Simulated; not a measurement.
## Σ7 (111) twist boundary in Li (204 atoms): cheaper and dearer calculations compared

The cell holds 204 atoms: 204 Li. Cell: a = 13.133 Å, b = 13.133 Å, c = 30.597 Å, α = 90.0°, β = 90.0°, γ = 120.0°. It derives from Li (bcc). bcc Li (a = 3.51 A); two grains turned against each other by 38.21 deg about [111]; 1 x 1 coincidence cells, 5 lattice periods a grain, two boundaries a cell, upper grain shifted by [0, 0] of the boundary cell and opened by 0.1 A, one atom of each pair nearer than 2.28 A removed; not relaxed, displaced by a Gaussian of 0.02 A. Regions: lower grain, 105 atoms (105 Li); upper grain, 99 atoms (99 Li). The structure's axis is c.

- method: Kohn-Sham DFT, PBE, PAW (set soft_2), plane waves (and 3 further levels or steps)
- program: unnamed code
- settings of one run: cutoff 420 eV, 2×2×1 k-mesh, cold occupations, smearing width 0.15 eV
- cost: 5 runs, 27 min in all on 8 threads of Arm Neoverse V1, shared host (the runs of this entry)
- notes: The program’s warnings: gemm arenas ram narrowed and slots ram shed. 60 levels are partly filled, by over 2 % (on the run’s k-points), as in a metal. The geometry was built by rule, was displaced at random and isn’t relaxed at this level: its force components are 0.18 eV/Å r.m.s. The host structure and its lattice constant were typed by rule, without a check against the phase diagram.
- free energy per atom: -204.6377 eV/atom
- density: 0.5144 g/cm³
- pressure: -0.7448 GPa
- r.m.s. force component: 0.1782 eV/Å
- wall time of the 5 DFT runs: 27 min

No finished run tests a higher cutoff or a denser k-mesh on its own, so convergence there is open, and in a cell without a clear gap sampling can be the largest error. Of the numerical variants, support functions high (0.043 %) and support functions medium (0.91 %) stay within 1 % of the reference; Γ point alone (7.8 %) lies over 1 %. The change to dispersion D3(BJ)+ATM moves the forces by 2.5 meV/Å r.m.s. (1.4 %).

[Hosts, paths, dates, database ids (printed as entryN), source tags and the programs' standing remarks are cut or masked in the printed files.]
